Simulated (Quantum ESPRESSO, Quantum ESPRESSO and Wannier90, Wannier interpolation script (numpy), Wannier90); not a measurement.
**1T MoFI monolayer: anomalous Hall and Nernst conductivities from Wannier functions**

Aim: the intrinsic anomalous Hall and Nernst conductivities of 1T MoFI monolayer, and how far they are converged.

Calculated with Quantum ESPRESSO and Wannier90; PBE with U = 1 eV on Mo, plane waves, spinors with spin–orbit coupling; Wannier interpolation.

**1. The starting structure**

The cell holds 3 atoms: 1 Mo, 1 F and 1 I. Its edges and angles: a = 3.457 Å, b = 3.457 Å, c = 15.960 Å, α = 90.0°, β = 90.0°, γ = 120.0°. own sheet built from covalent radii, 13 A of vacuum; start for a relaxation. Vacuum lies along c.

As a file:

```cif
data_structure
_symmetry_space_group_name_H-M 'P 1'
_symmetry_Int_Tables_number 1
_cell_length_a 3.4574
_cell_length_b 3.4574
_cell_length_c 15.9600
_cell_angle_alpha 90.000
_cell_angle_beta 90.000
_cell_angle_gamma 120.000
_cell_volume 165.22
loop_
_atom_site_label
_atom_site_type_symbol
_atom_site_fract_x
_atom_site_fract_y
_atom_site_fract_z
_atom_site_occupancy
Mo1 Mo 0.00000 0.00000 0.52443 1
F2 F 0.33333 0.66667 0.58047 1
I3 I 0.66667 0.33333 0.39510 1
```

 

**2. Coarse relaxation**

The built sheet is only a guess, so atoms and in-plane cell are relaxed first, cheaply: no spin–orbit coupling and a coarse mesh. The height of the cell is held.

relax.in

```
&control
  calculation = 'vc-relax', prefix = 'w', outdir = './tmp', pseudo_dir = './pseudo', forc_conv_thr = 2e-03, etot_conv_thr = 1e-5, nstep = 45
/
&system
  ibrav = 0, nat = 3, ntyp = 3
  ecutwfc = 76
  occupations = 'smearing', smearing = 'fd', degauss = 0.003675
  nspin = 2
  starting_magnetization(1) = 0.214
/
&electrons
  conv_thr = 1e-09, mixing_beta = 0.4, electron_maxstep = 100
/
&ions
/
&cell
  cell_dofree = '2Dxy', press_conv_thr = 2.0
/
CELL_PARAMETERS angstrom
 3.4574400000 0.0000000000 0.0000000000
 -1.7287200000 2.9942310000 0.0000000000
 0.0000000000 0.0000000000 15.9600000000
ATOMIC_SPECIES
 Mo 1.0 Mo.upf
 F 1.0 F.upf
 I 1.0 I.upf
ATOMIC_POSITIONS crystal
 Mo 0.0000000000 0.0000000000 0.5244282400
 F 0.3333333300 0.6666666700 0.5804700400
 I 0.6666666700 0.3333333300 0.3951017200
K_POINTS automatic
 5 5 1 0 0 0
HUBBARD ortho-atomic
 U Mo-4d 1.0
```

Run with:

```sh
$ OMP_NUM_THREADS=1 mpirun -n 4 pw.x -nk 4 -in relax.in > relax.out
```

Output:

```text
[excerpt: banner, timings and solver notes left out]
Program PWSCF v.7.5 starts
     bravais-lattice index     =            0
     lattice parameter (alat)  =       6.5336  a.u.
     unit-cell volume          =    1114.9861 (a.u.)^3
     number of atoms/cell      =            3
     number of atomic types    =            3
     number of electrons       =        28.00
     number of Kohn-Sham states=           18
[...]
Called by h_psi:
                                        0.00s GPU  (    2547 calls)
     General routines
     Parallel routines
     Hubbard U routines
=------------------------------------------------------------------------------=
   JOB DONE.
=------------------------------------------------------------------------------=
=------------------------------------------------------------------------------=
   JOB DONE.
=------------------------------------------------------------------------------=
[key lines of the parts left out:]
!    total energy              =    -215.57850255 Ry
total magnetization       =     2.00 Bohr mag/cell
the Fermi energy is     1.1975 ev
convergence has been achieved in  17 iterations
```

The job ended after 6 min (4 MPI ranks of Arm Neoverse V1, shared host).

Over 16 geometries the lattice constant goes from 3.457 to 3.628 Å and the thickness between the outer atoms from 2.96 to 2.80 Å; the total force ends at 0.018 eV/Å.

**3. Relaxation**

A finer mesh and a tighter force limit carry the relaxation on; a new start also renews the basis for the changed cell.

relax.in

```
&control
  calculation = 'vc-relax', prefix = 'w', outdir = './tmp', pseudo_dir = './pseudo', forc_conv_thr = 4e-04, etot_conv_thr = 1e-5, nstep = 45
/
&system
  ibrav = 0, nat = 3, ntyp = 3
  ecutwfc = 76
  occupations = 'smearing', smearing = 'fd', degauss = 0.003675
  nspin = 2
  starting_magnetization(1) = 0.214
/
&electrons
  conv_thr = 1e-09, mixing_beta = 0.4, electron_maxstep = 100
/
&ions
/
&cell
  cell_dofree = '2Dxy', press_conv_thr = 0.5
/
CELL_PARAMETERS angstrom
 3.6282875700 0.0000000000 0.0000000000
 -1.8141437850 3.1421892078 0.0000000000
 0.0000000000 0.0000000000 15.9600000000
ATOMIC_SPECIES
 Mo 1.0 Mo.upf
 F 1.0 F.upf
 I 1.0 I.upf
ATOMIC_POSITIONS crystal
 Mo 0.0000000000 0.0000000000 0.5151409674
 F 0.3333333333 0.6666666667 0.5801051634
 I 0.6666666667 0.3333333333 0.4047538692
K_POINTS automatic
 7 7 1 0 0 0
HUBBARD ortho-atomic
 U Mo-4d 1.0
```

Output:

```text
[excerpt: banner, timings and solver notes left out]
[banner, memory and clock lines left out]
     bravais-lattice index     =            0
     lattice parameter (alat)  =       6.8565  a.u.
     unit-cell volume          =    1227.9015 (a.u.)^3
     number of atoms/cell      =            3
     number of atomic types    =            3
     number of electrons       =        28.00
[...]
total   stress  (Ry/bohr**3)                   (kbar)     P=       -0.14
   0.00000128   0.00000000   0.00000000            0.19        0.00        0.00
  -0.00000000   0.00000128   0.00000000           -0.00        0.19        0.00
   0.00000000   0.00000000  -0.00000543            0.00        0.00       -0.80
     XML data file, charge density, pseudopotentials, collected wavefunctions
                                        0.00s GPU  (    2609 calls)
     Hubbard U routines
     Hubbard U routines
[key lines of the parts left out:]
!    total energy              =    -215.57874847 Ry
total magnetization       =     2.00 Bohr mag/cell
the Fermi energy is     1.1841 ev
convergence has been achieved in  17 iterations
```

Wall time 6.3 min (4 MPI ranks); 25 min of CPU time.

Over 13 geometries the lattice constant goes from 3.628 to 3.668 Å and the thickness between the outer atoms from 2.80 to 2.75 Å; the total force ends at 0.011 eV/Å.

**4. Self-consistent run**

Anomalous and spin Hall currents need spin–orbit coupling here, so the states are spinors from the start. The run fixes the density and the energy scale for the windows of the Wannier step. With the coupling on, the direction of the moments lowers the symmetry and decides which components may be finite.

Starting order: parallel moments, majority spin along (0.00, 0.00, 1.00).

scf.in

```
&control
  calculation = 'scf', prefix = 'w', outdir = './tmp', pseudo_dir = './pseudo'
/
&system
  ibrav = 0, nat = 3, ntyp = 3
  ecutwfc = 71
  occupations = 'smearing', smearing = 'fd', degauss = 0.003675
  nbnd = 39
  noncolin = .true., lspinorb = .true.
  starting_magnetization(1) = 0.214, angle1(1) = 0.0000, angle2(1) = 0.0000
/
&electrons
  conv_thr = 1e-09, mixing_beta = 0.4, mixing_mode = 'plain', electron_maxstep = 100
/
CELL_PARAMETERS angstrom
 3.66771246 0.00000000 0.00000000
 -1.83385623 3.17633216 0.00000000
 0.00000000 0.00000000 15.96000000
ATOMIC_SPECIES
 Mo 1.0 Mo.upf
 F 1.0 F.upf
 I 1.0 I.upf
ATOMIC_POSITIONS crystal
 Mo 0.00000000 0.00000000 0.51468759
 F 0.33333333 0.66666667 0.57866609
 I 0.66666667 0.33333333 0.40664632
K_POINTS automatic
 7 7 1 0 0 0
HUBBARD ortho-atomic
 U Mo-4d 1.0
```

Run with:

```sh
$ OMP_NUM_THREADS=1 mpirun -n 4 pw.x -nk 4 -in scf.in > scf.out
```

Output:

```text
[excerpt: banner, timings and solver notes left out]
[banner, memory and clock lines left out]
     bravais-lattice index     =            0
     lattice parameter (alat)  =       6.9310  a.u.
     unit-cell volume          =    1254.7312 (a.u.)^3
     number of atoms/cell      =            3
     number of atomic types    =            3
     number of electrons       =        28.00
     number of Kohn-Sham states=           39
     kinetic-energy cutoff     =      71.0000  Ry
     charge density cutoff     =     284.0000  Ry
     scf convergence threshold =      1.0E-09
     mixing beta               =       0.4000
     number of iterations used =            8  plain     mixing
     Exchange-correlation= PBE
                           (   1   4   3   4   0   0   0)
     Noncollinear calculation with spin-orbit
     Hubbard projectors: ortho-atomic
     Hubbard parameters of DFT+U (Dudarev formulation) in eV:
     U(Mo-4d) =  1.0000
     Internal variables: lda_plus_u =T, lda_plus_u_kind = 0
     Internal variables: orbital_resolved =F, hub_pot_fix =F, apply_U = F
     celldm(1)=   6.930972  celldm(2)=   0.000000  celldm(3)=   0.000000
     celldm(4)=   0.000000  celldm(5)=   0.000000  celldm(6)=   0.000000
     crystal axes: (cart. coord. in units of alat)
               a(1) = (   1.000000   0.000000   0.000000 )
               a(2) = (  -0.500000   0.866025   0.000000 )
               a(3) = (   0.000000   0.000000   4.351486 )
     reciprocal axes: (cart. coord. in units 2 pi/alat)
               b(1) = (  1.000000  0.577350 -0.000000 )
               b(2) = (  0.000000  1.154701  0.000000 )
               b(3) = (  0.000000 -0.000000  0.229807 )
     PseudoPot. # 1 for Mo read from file:
     ./pseudo/Mo.upf
     Pseudo is Norm-conserving + core correction, Zval = 14.0
     Generated using ONCVPSP code by D. R. Hamann
     PseudoPot. # 2 for F  read from file:
     ./pseudo/F.upf
     Pseudo is Norm-conserving + core correction, Zval =  7.0
     Generated using ONCVPSP code by D. R. Hamann
     PseudoPot. # 3 for I  read from file:
     ./pseudo/I.upf
     Pseudo is Norm-conserving + core correction, Zval =  7.0
     Generated using ONCVPSP code by D. R. Hamann
     atomic species   valence    mass     pseudopotential
     Mo               14.00     1.00000     Mo( 1.00)
     F                 7.00     1.00000     F ( 1.00)
[... cut ...]
          k =-0.1429 0.2474 0.0000 ( 12677 PWs)   bands (ev):
   -60.8988 -59.6989 -36.4484 -36.1113 -34.2724 -33.6904 -33.3584 -32.9613
   -23.3540 -23.2776 -13.9597 -13.9401  -5.8757  -5.6466  -5.5251  -5.3788
    -5.3219  -5.1430  -4.5426  -4.0909  -3.7965  -3.2761  -2.9702  -2.6202
    -0.8628  -0.3405  -0.0972   1.0210   1.2824   1.7038   1.9894   2.0588
     2.4888   2.7921   3.7541   4.0882   4.9633   5.1233   5.7014
          k =-0.1429 0.4124 0.0000 ( 12689 PWs)   bands (ev):
   -60.8968 -59.6966 -36.4636 -36.1136 -34.2951 -33.7004 -33.3553 -32.9895
   -23.3299 -23.2493 -13.5586 -13.5455  -5.9416  -5.7294  -5.5607  -5.4452
    -5.3557  -5.2692  -4.9682  -4.6330  -3.9334  -3.6688  -3.4013  -3.1660
    -0.9518  -0.2203   0.1810   0.8747   1.6900   1.7931   2.1856   2.2556
     2.6184   2.9699   4.8123   5.1842   5.4240   5.6848   6.4944
          k =-0.1429 0.5774 0.0000 ( 12686 PWs)   bands (ev):
   -60.8961 -59.6955 -36.4704 -36.1147 -34.3051 -33.7048 -33.3538 -33.0019
   -23.3196 -23.2371 -13.3498 -13.3445  -6.3056  -6.0852  -5.5454  -5.4785
    -5.2817  -5.2115  -4.9488  -4.6284  -4.0226  -3.8689  -3.5948  -3.3180
    -0.9788  -0.1912   0.2828   0.7874   1.7634   2.0944   2.2010   2.5900
     2.7728   3.5164   4.3333   4.7422   5.9501   6.2195   6.8648
          k =-0.2857 0.4949 0.0000 ( 12645 PWs)   bands (ev):
   -60.8957 -59.6955 -36.4727 -36.1144 -34.3062 -33.7039 -33.3539 -33.0080
   -23.3186 -23.2316 -13.3035 -13.2991  -5.9000  -5.7479  -5.6368  -5.5062
    -5.3825  -5.3424  -4.9579  -4.5766  -4.3881  -4.2478  -3.7702  -3.5928
    -0.6910  -0.3505   0.2968   1.2462   1.4106   1.7853   2.0710   2.3617
     2.9143   3.6514   4.9763   5.4137   6.2410   6.6011   6.6408
     the Fermi energy is     1.1946 ev
!    total energy              =    -215.58320796 Ry
     estimated scf accuracy    <          8.1E-10 Ry
     smearing contrib. (-TS)   =      -0.00057895 Ry
     internal energy E=F+TS    =    -215.58262901 Ry
     The total energy is F=E-TS. E is the sum of the following terms:
     one-electron contribution =    -761.38547718 Ry
     hartree contribution      =     383.99731634 Ry
     xc contribution           =     -39.65711621 Ry
     ewald contribution        =     201.40968666 Ry
     Hubbard energy            =       0.05296137 Ry
     total magnetization       =     0.00     0.00     2.01 Bohr mag/cell
     absolute magnetization    =     2.08 Bohr mag/cell
     convergence has been achieved in  22 iterations
     XML data file, charge density, pseudopotentials, collected wavefunctions
                                        0.00s GPU  (     335 calls)
     Hubbard U routines
Note: The following floating-point exceptions are signalling: IEEE_UNDERFLOW_FLAG
Note: The following floating-point exceptions are signalling: IEEE_UNDERFLOW_FLAG
Note: The following floating-point exceptions are signalling: IEEE_UNDERFLOW_FLAG
Note: The following floating-point exceptions are signalling: IEEE_UNDERFLOW_FLAG
Note: The following floating-point exceptions are signalling: IEEE_UNDERFLOW_FLAG
Note: The following floating-point exceptions are signalling: IEEE_UNDERFLOW_FLAG
Note: The following floating-point exceptions are signalling: IEEE_UNDERFLOW_FLAG
```

The job ended after 2.5 min (4 MPI ranks).

Read from the output:

| Quantity | Value |
| --- | --- |
| Fermi energy | 1.195 eV |
| magnetization | 0, 0, 2.01 μB |
| absolute magnetization | 2.08 μB |

Spin moment in the sphere by atom:

| atom | x (μB) | y (μB) | z (μB) | size |
| --- | --- | --- | --- | --- |
| Mo1 | 0.00 | 0.00 | 1.38 | 1.38 |
| F2 | 0.00 | 0.00 | 0.04 | 0.04 |
| I3 | 0.00 | 0.00 | -0.01 | 0.01 |

The run ends ferromagnetic, in the typed pattern.

**5. Reference path**

A path that lies mostly off the mesh serves as the test of the interpolation.

bands.in

```
&control
  calculation = 'bands', prefix = 'w', outdir = './tmp', pseudo_dir = './pseudo', verbosity = 'low'
/
&system
  ibrav = 0, nat = 3, ntyp = 3
  ecutwfc = 71
  occupations = 'smearing', smearing = 'fd', degauss = 0.003675
  nbnd = 39
  noncolin = .true., lspinorb = .true.
  starting_magnetization(1) = 0.214, angle1(1) = 0.0000, angle2(1) = 0.0000
/
&electrons
  conv_thr = 1e-09, mixing_beta = 0.4, mixing_mode = 'plain', electron_maxstep = 100, diago_full_acc = .true.
/
CELL_PARAMETERS angstrom
 3.66771246 0.00000000 0.00000000
 -1.83385623 3.17633216 0.00000000
 0.00000000 0.00000000 15.96000000
ATOMIC_SPECIES
 Mo 1.0 Mo.upf
 F 1.0 F.upf
 I 1.0 I.upf
ATOMIC_POSITIONS crystal
 Mo 0.00000000 0.00000000 0.51468759
 F 0.33333333 0.66666667 0.57866609
 I 0.66666667 0.33333333 0.40664632
K_POINTS crystal_b
4
 0.00000000 0.00000000 0.00000000 10
 0.50000000 0.00000000 0.00000000 10
 0.33333333 0.33333333 0.00000000 10
 0.00000000 0.00000000 0.00000000 10
HUBBARD ortho-atomic
 U Mo-4d 1.0
```

Run with:

```sh
$ OMP_NUM_THREADS=1 mpirun -n 4 pw.x -nk 4 -in bands.in > bands.out
```

Output:

```text
[excerpt: banner, timings and solver notes left out]
[banner, memory and clock lines left out]
     bravais-lattice index     =            0
     lattice parameter (alat)  =       6.9310  a.u.
     unit-cell volume          =    1254.7312 (a.u.)^3
     number of atoms/cell      =            3
     number of atomic types    =            3
     number of electrons       =        28.00
     number of Kohn-Sham states=           39
     kinetic-energy cutoff     =      71.0000  Ry
     charge density cutoff     =     284.0000  Ry
     Exchange-correlation= PBE
[...]
0.00s GPU  (     571 calls)
     Hubbard U routines
Note: The following floating-point exceptions are signalling: IEEE_UNDERFLOW_FLAG
Note: The following floating-point exceptions are signalling: IEEE_UNDERFLOW_FLAG
Note: The following floating-point exceptions are signalling: IEEE_UNDERFLOW_FLAG
Note: The following floating-point exceptions are signalling: IEEE_UNDERFLOW_FLAG
Note: The following floating-point exceptions are signalling: IEEE_UNDERFLOW_FLAG
Note: The following floating-point exceptions are signalling: IEEE_UNDERFLOW_FLAG
Note: The following floating-point exceptions are signalling: IEEE_UNDERFLOW_FLAG
```

The job ended after 2.4 min (4 MPI ranks).

**6. States on the Wannier mesh**

This interface needs every point of a uniform mesh, without symmetry, and many empty states for the outer window.

nscf.in

```
&control
  calculation = 'nscf', prefix = 'w', outdir = './tmp', pseudo_dir = './pseudo', verbosity = 'low'
/
&system
  ibrav = 0, nat = 3, ntyp = 3
  ecutwfc = 71
  occupations = 'smearing', smearing = 'fd', degauss = 0.003675
  nbnd = 102
  noncolin = .true., lspinorb = .true.
  starting_magnetization(1) = 0.214, angle1(1) = 0.0000, angle2(1) = 0.0000
  nosym = .true., noinv = .true.
/
&electrons
  conv_thr = 1e-09, mixing_beta = 0.4, mixing_mode = 'plain', electron_maxstep = 100, diago_full_acc = .true.
/
CELL_PARAMETERS angstrom
 3.66771246 0.00000000 0.00000000
 -1.83385623 3.17633216 0.00000000
 0.00000000 0.00000000 15.96000000
ATOMIC_SPECIES
 Mo 1.0 Mo.upf
 F 1.0 F.upf
 I 1.0 I.upf
ATOMIC_POSITIONS crystal
 Mo 0.00000000 0.00000000 0.51468759
 F 0.33333333 0.66666667 0.57866609
 I 0.66666667 0.33333333 0.40664632
K_POINTS crystal
16
 0.0000000000 0.0000000000 0.0000000000 0.06250000
 0.0000000000 0.2500000000 0.0000000000 0.06250000
 0.0000000000 0.5000000000 0.0000000000 0.06250000
 ... (the rest of the uniform mesh)
HUBBARD ortho-atomic
 U Mo-4d 1.0
```

Run with:

```sh
$ OMP_NUM_THREADS=1 mpirun -n 4 pw.x -nk 4 -in nscf.in > nscf.out
```

Output:

```text
[excerpt: banner, timings and solver notes left out]
[banner, memory and clock lines left out]
     bravais-lattice index     =            0
     lattice parameter (alat)  =       6.9310  a.u.
     unit-cell volume          =    1254.7312 (a.u.)^3
     number of atoms/cell      =            3
     number of atomic types    =            3
     number of electrons       =        28.00
     number of Kohn-Sham states=          102
     kinetic-energy cutoff     =      71.0000  Ry
     charge density cutoff     =     284.0000  Ry
[...]
Hubbard U routines
Note: The following floating-point exceptions are signalling: IEEE_UNDERFLOW_FLAG
Note: The following floating-point exceptions are signalling: IEEE_UNDERFLOW_FLAG
Note: The following floating-point exceptions are signalling: IEEE_UNDERFLOW_FLAG
Note: The following floating-point exceptions are signalling: IEEE_UNDERFLOW_FLAG
Note: The following floating-point exceptions are signalling: IEEE_UNDERFLOW_FLAG
Note: The following floating-point exceptions are signalling: IEEE_UNDERFLOW_FLAG
Note: The following floating-point exceptions are signalling: IEEE_UNDERFLOW_FLAG
[key lines of the parts left out:]
the Fermi energy is     1.1963 ev
```

The job ended after 4.3 min (4 MPI ranks; 17 min of CPU time).

**7. The interface to Wannier90**

Overlaps between neighbouring points give spreads and the position operator; the spin matrices serve the spin current.

pw2wan.in

```
&inputpp
  outdir = './tmp', prefix = 'w', seedname = 'w'
  write_mmn = .true., write_amn = .true., write_spn = .true., spn_formatted = .true.
/
```

Run with:

```sh
$ OMP_NUM_THREADS=1 mpirun -n 4 pw2wannier90.x -in pw2wan.in > pw2wannier90.out
```

Output:

```text
[excerpt: banner, timings and solver notes left out]
[banner, memory and clock lines left out]
     Reading nscf_save data
     ./tmp/w.save/
     IMPORTANT: XC functional enforced from input :
     Exchange-correlation= PBE
                           (   1   4   3   4   0   0   0)
     Any further DFT definition will be discarded
     Please, verify this is what you really want
     Reading collected, re-writing distributed wavefunctions
      Spin CASE ( non-collinear )
  Wannier mode is: standalone
  -----------------
  *** Reading nnkp
  -----------------
[...]
0.000000    0.000000    2.239666  2  1  1    1.000000
[... cut ...]
  *** Compute  A projections
  Number of local k points =       16
  AMN calculated
  ---------------
  *** Compute  M
  ---------------
  Number of local k points =       16
  MMN calculated
  ------------------
  *** Compute  Spin
  ------------------
  Number of local k points =       16
  SPIN calculated
  *** Orbital terms are not computed
  *** SHC terms are not computed
  ----------------
  *** Write bands
  ----------------
  *** Plot info is not printed
  *** Parity info is not printed
  ------------
  *** Stop pp
  ------------
     Internal routines:
     Internal routines:
```

Wall time 38 s (4 MPI ranks); 2.5 min of CPU time.

(Continued in part 2 of 3.)

[Logs and program files are shortened in this print: banners, set-up blocks, solver, clock and traceback lines can be left out without a mark of their own.]

[Logs are printed without paths, hosts, clocks, repeated set-up lines and the standing remarks that a program may print on its own settings, such as how far it seeks lower states.]

[Hosts, paths, dates, database ids (printed as entryN), source tags and the programs' standing remarks are cut or masked in the printed files.]

[Where a cell is said to come from a database of computed structures, the database is the Materials Project.]

[Lattice constants of own cells that a recipe calls measured were typed without a cited source.]
